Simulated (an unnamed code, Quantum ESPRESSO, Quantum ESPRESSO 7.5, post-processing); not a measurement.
**Ballistic transmission: vacuum gap of 4.0 Å between two Na(110) faces**

How well does the junction conduct in the ballistic limit? It is: vacuum gap of 4.0 Å between two Na(110) faces.

Calculated with Quantum ESPRESSO 7.5; plane-wave DFT, PBE, GBRV ultrasoft pseudopotentials (cross-check by the unnamed code with PAW datasets).

Report form: the programs' logs are mostly left out.

## 1. The starting structure

The cell holds 12 atoms: 12 Na. Its edges and angles: a = 4.200 Å, b = 3.637 Å, c = 36.668 Å, α = 90.0°, β = 90.0°, γ = 54.7°. It derives from Na. Regions: left lead, 6 atoms (6 Na); right lead, 6 atoms (6 Na). The structure is stacked along c, and the current runs across the ab planes.

As a file:

```cif
data_structure
_symmetry_space_group_name_H-M 'P 1'
_symmetry_Int_Tables_number 1
_cell_length_a 4.2000
_cell_length_b 3.6373
_cell_length_c 36.6683
_cell_angle_alpha 90.000
_cell_angle_beta 90.000
_cell_angle_gamma 54.736
_cell_volume 457.38
loop_
_atom_site_label
_atom_site_type_symbol
_atom_site_fract_x
_atom_site_fract_y
_atom_site_fract_z
_atom_site_occupancy
Na1 Na 0.00000 0.00000 0.00000 1
Na2 Na 0.50000 0.00000 0.08099 1
Na3 Na 0.00000 0.00000 0.16198 1
Na4 Na 0.50000 0.00000 0.24298 1
Na5 Na 0.00000 0.00000 0.32397 1
Na6 Na 0.50000 0.00000 0.40496 1
Na7 Na 0.00000 0.00000 0.51405 1
Na8 Na 0.50000 0.00000 0.59504 1
Na9 Na 0.00000 0.00000 0.67603 1
Na10 Na 0.50000 0.00000 0.75702 1
Na11 Na 0.00000 0.00000 0.83802 1
Na12 Na 0.50000 0.00000 0.91901 1
```

## 2. Ground state

One periodic cell holds a stretch of lead, the junction and more lead; the atoms stay as built.

Contents of scf.in:

```
&control
  prefix = 'scf'
  outdir = './out'
  pseudo_dir = './pseudo'
  calculation = 'scf'
  tprnfor = .true.
/
&system
  ibrav = 0
  nat = 12
  ntyp = 1
  ecutwfc = 40
  ecutrho = 200
  occupations = 'smearing'
  smearing = 'mv'
  degauss = 0.01
/
&electrons
  conv_thr = 1e-07
  mixing_beta = 0.25
  electron_maxstep = 120
  mixing_mode = 'local-TF'
/
ATOMIC_SPECIES
  Na  22.9898  na_pbe_v1.5.uspp.F.UPF
CELL_PARAMETERS angstrom
  4.20000000000000 0.00000000000000 0.00000000000000
  2.10000000000000 2.96984848098350 0.00000000000000
  0.00000000000000 0.00000000000000 36.66833329081850
ATOMIC_POSITIONS crystal
  Na  0.000000000000 0.000000000000 0.000000000000
  Na  0.500000000000 0.000000000000 0.080992186294
  Na  0.000000000000 0.000000000000 0.161984372588
  Na  0.500000000000 0.000000000000 0.242976558882
  Na  0.000000000000 0.000000000000 0.323968745176
  Na  0.500000000000 0.000000000000 0.404960931470
  Na  0.000000000000 0.000000000000 0.514046882236
  Na  0.500000000000 0.000000000000 0.595039068530
  Na  0.000000000000 0.000000000000 0.676031254824
  Na  0.500000000000 0.000000000000 0.757023441118
  Na  0.000000000000 0.000000000000 0.838015627412
  Na  0.500000000000 0.000000000000 0.919007813706
K_POINTS automatic
  7 8 1 0 0 0
```

Command:

```sh
$ OMP_NUM_THREADS=1 mpirun -n 2 pw.x -nk 2 -in scf.in > scf.out
```

This step gave:

| Quantity | Value |
| --- | --- |
| free energy | -15566.7862 eV |
| Fermi energy | 1.512 eV |

Routines nest. By routine:

```tsv
routine	calls
PWSCF	1
electrons	1
c_bands	10
cegterg	150
h_psi	643
fftw	53978
vloc_psi	643
sum_band	10
calbec	853
h_psi:calbec	643
add_vuspsi	643
s_psi	643
init_run	1
wfcinit	1
```

The run needed 9 iterations to bring the estimated error under 1e-07 Ry; the largest force on any atom, held or free, is 0.15 eV/Å.

## 3. The open system

prefixt takes both regions from one run: the lead from 0 to bdl, the scattering region from bdl to bds (units of alat). ikind = 1 puts the same lead on both sides. The program's T_tot counts both spins in a run without spin; the tables below give T per spin.

Contents of cond.in:

```
&inputcond
  outdir = './out'
  prefixt = 'scf'
  tran_file = 'cond.dat'
  bdl = 1.4142135619
  bds = 8.7305555452
  ikind = 1
  ewind = 4.0
  epsproj = 1e-05
  nz1 = 7
  energy0 = 0.4
  denergy = -0.4
/
21
  0.00000000 0.00000000 0.01562500
  0.00000000 0.12500000 0.03125000
  0.00000000 0.25000000 0.03125000
  0.00000000 0.37500000 0.03125000
  0.00000000 0.50000000 0.01562500
  0.12500000 0.00000000 0.06250000
  0.12500000 0.25000000 0.06250000
  0.12500000 0.37500000 0.06250000
  0.12500000 0.50000000 0.06250000
  0.25000000 0.00000000 0.06250000
  0.25000000 0.12500000 0.03125000
  0.25000000 0.37500000 0.06250000
  0.25000000 0.50000000 0.06250000
  0.25000000 0.62500000 0.03125000
  0.37500000 0.00000000 0.06250000
  0.37500000 0.12500000 0.06250000
  0.37500000 0.50000000 0.06250000
  0.37500000 0.62500000 0.06250000
  0.50000000 0.00000000 0.03125000
  0.50000000 0.12500000 0.06250000
  0.50000000 0.25000000 0.03125000
3
```

Command:

```sh
$ OMP_NUM_THREADS=1 mpirun -n 2 pwcond.x -in cond.in > cond.out
```

Read from the output:

```
lead channels at the Fermi level, one spin : 0.8594
transmission at the Fermi level, one spin  : 0.6316
conductance                                : 0.6316 G₀
```

Per spin; mean over the k mesh across the current. The open channels, zone mean by energy, zero at the Fermi level:

```tsv
energy (eV)	open channels, zone mean
-0.400	0.734
0.000	0.859
0.400	0.984
```

Per spin; mean over the k mesh across the current. Transmission, zone mean against energy, zero at the Fermi level:

```tsv
energy (eV)	transmission, zone mean
-0.400	0.518
0.000	0.632
0.400	0.758
```

At 0.000 eV; k in fractions of b1, b2. Transmission by k point:

```tsv
k1	k2	weight	t	channels
0	0	0.01562	0.993	1
0	0.125	0.03125	0.9781	1
0	0.25	0.03125	0.9051	1
0	0.375	0.03125	0.6057	1
0	0.5	0.01562	0	0
0.125	0	0.0625	0.9824	1
0.125	0.25	0.0625	0.9405	1
0.125	0.375	0.0625	0.7954	1
0.125	0.5	0.0625	0	0
0.25	0	0.0625	0.9344	1
0.25	0.125	0.03125	0.9577	1
0.25	0.375	0.0625	0.8246	1
0.25	0.5	0.0625	0.4248	1
0.25	0.625	0.03125	0	0
0.375	0	0.0625	0.7965	1
0.375	0.125	0.0625	0.8761	1
0.375	0.5	0.0625	0.4516	1
0.375	0.625	0.0625	0	0
0.5	0	0.03125	0.3031	2
0.5	0.125	0.0625	0.6059	1
0.5	0.25	0.03125	0.7013	1
```

Routines nest. By routine:

```tsv
routine	calls
PWCOND	1
scatter_forw	126
local	21
compbs	63
compbs_2	63
init	1
poten	1
```

At no point does T exceed the number of channels.

## 4. The open system, with nz1 = 1

A sensitivity test on the input.

cond.w.in is the input of step 3 with these lines changed:

```diff
@@ -3,3 +3,3 @@
   prefixt = 'scf'
-  tran_file = 'cond.dat'
+  tran_file = 'cond.w.dat'
   bdl = 1.4142135619
@@ -9,3 +9,3 @@
   epsproj = 1e-05
-  nz1 = 7
+  nz1 = 1
   energy0 = 0.4
```

Command:

```sh
$ OMP_NUM_THREADS=1 mpirun -n 2 pwcond.x -in cond.w.in > cond.w.out
```

The changed values were drawn from a wide range, not chosen for quality; the comparison shows what they did here together.

Beside the run it was changed from:

```tsv
quantity	this run	unchanged run	difference
transmission at the Fermi level, one spin	0.6266	0.6316	-0.0050
lead channels at the Fermi level, one spin	0.8594	0.8594	0
```

Over all energies T moves by up to 0.0052, at -0.4 eV.

The physical values in this table move by up to 0.79 %.

## 5. Cross-check with the unnamed code

A second code with its own PAW datasets, on the same atoms.

Level of this step: plane-wave DFT, PBE, unnamed-code PAW (unnamed code).

Contents of input.yaml:

```yaml
crystal:
  lattice:
    - [4.2, 0.0, 0.0]
    - [2.1, 2.969848481, 0.0]
    - [0.0, 0.0, 36.6683332908]
  atoms:
    - { symbol: Na, position: [0.0, 0.0, 0.0] }
    - { symbol: Na, position: [0.5, 0.0, 0.0809921863] }
    - { symbol: Na, position: [0.0, 0.0, 0.1619843726] }
    - { symbol: Na, position: [0.5, 0.0, 0.2429765589] }
    - { symbol: Na, position: [0.0, 0.0, 0.3239687452] }
    - { symbol: Na, position: [0.5, 0.0, 0.4049609315] }
    - { symbol: Na, position: [0.0, 0.0, 0.5140468822] }
    - { symbol: Na, position: [0.5, 0.0, 0.5950390685] }
    - { symbol: Na, position: [0.0, 0.0, 0.6760312548] }
    - { symbol: Na, position: [0.5, 0.0, 0.7570234411] }
    - { symbol: Na, position: [0.0, 0.0, 0.8380156274] }
    - { symbol: Na, position: [0.5, 0.0, 0.9190078137] }
kpoints:
  mp_grid: { grid: [7, 8, 1] }
hamiltonian:
  xc: pbe
scf:
  occupations: { method: fermi_dirac, width: 0.1 }
  convergence: { dr2_threshold: 1.0e-08 }
output:
  transmission: { leads: [[0, 2]], e_range: [-0.4, 0.4], de: 0.4, kmesh: [8, 8] }
  write_potential: true
  write_density: true
  volumetric_format: npy
```

Command:

```sh
$ dft run input.yaml --threads 2 --pin off --max-ram 4096MiB --backend cpu --events-out ev --progress --plain --runs-dir out
```

Elapsed: 30 s, on 2 threads; peak memory 1 GiB; 50 s of CPU time.

Numbers from this step:

```
free energy                                  : -17836.9666 eV
energy at zero smearing                      : -17836.8742 eV
smearing term TS                             : 0.1848 eV
Fermi energy                                 : 1.639 eV
symmetry operations                          : 4
transmission at the Fermi level, one spin    : 0.6330
step of the lead's Hamiltonian over a period : 4.2 meV
```

Per spin; mean over the k mesh across the current. Transmission, zone mean against energy, zero at the Fermi level:

```tsv
energy (eV)	transmission, zone mean
-0.400	0.520
0.000	0.633
0.400	0.758
```

Per spin; mean over the k mesh across the current. Open channels, zone mean against energy, zero at the Fermi level:

```tsv
energy (eV)	open channels, zone mean
-0.400	0.734
0.000	0.859
0.400	0.984
```

The unnamed code finds T = 0.633 against pwcond's 0.632.

## 6. All levels side by side

All levels:

```tsv
step	T at the Fermi level (per spin)	conductance (G0)	r.m.s. T(E) from the first	CPU time of the step (s)	peak memory (GiB)
unnamed code	0.633	-	0	49.56	1.02
pwcond	0.6316	0.6316	0.001299	-	-
pwcond, changed setting	0.6266	0.6266	0.00609	-	-
```

Per spin; mean over the k mesh across the current. The transmission, zone mean by energy, zero at the Fermi level:

```tsv
energy (eV)	unnamed code	pwcond	pwcond, changed setting
-0.400	0.520	0.518	0.513
0.000	0.633	0.632	0.627
0.400	0.758	0.758	0.754
```

## 7. Worked from the printed numbers

The Landauer sum over the mesh, Σ w T = 0.0625 × 0.982 + 0.0625 × 0.94 + 0.0625 × 0.934 + … = 0.6316.

G = 0.632 × 77.48 µS = 48.9 µS a cell. Times the area of 12.473 Å², the resistance-area product is A/G = 2.55 fΩ m², the leads' contact resistance included.

Free electrons at 1 an atom (2 atoms in 74.1 Å³) have k_F = 0.928 1/Å and offer A k_F²/4π = 0.85 channels per spin; the lead has 0.86 on this mesh.

## 8. What came out

```yaml
conductance_from_t_at_the_fermi_level_a_cell: 0.632 G₀
conductance_per_area: 392 S/μm²
lead_channels_per_spin: 0.86
the_same_conductance_by_dft: 0.633 G₀
```

In words: The junction conducts 0.632 G₀ a cell at the Fermi level (PBE, GBRV ultrasoft). At the Fermi level the junction passes 73 % of what the leads offer. At the Fermi level pwcond and the unnamed code differ by 0.22 %, a close match. The mean rests on 21 distinct points, the heaviest weighing 0.06, and the mesh was not tested, so even the second digit is unsure. Over -0.4 to 0.4 eV, T lies between 0.52 and 0.76 per spin. The geometry is as built, not relaxed, and the leads are short. Semilocal functionals lack the image potential in a vacuum gap.

[Logs are printed without paths, hosts, clocks, repeated set-up lines and the standing remarks that a program may print on its own settings, such as how far it seeks lower states.]

[Hosts, paths, dates, database ids (printed as entryN), source tags and the programs' standing remarks are cut or masked in the printed files.]

[Maps of the electrostatic potential energy from the unnamed code leave out the sawtooth potential of an applied field or a dipole correction, so their vacuum need not be flat; planar profiles and work functions include it.]
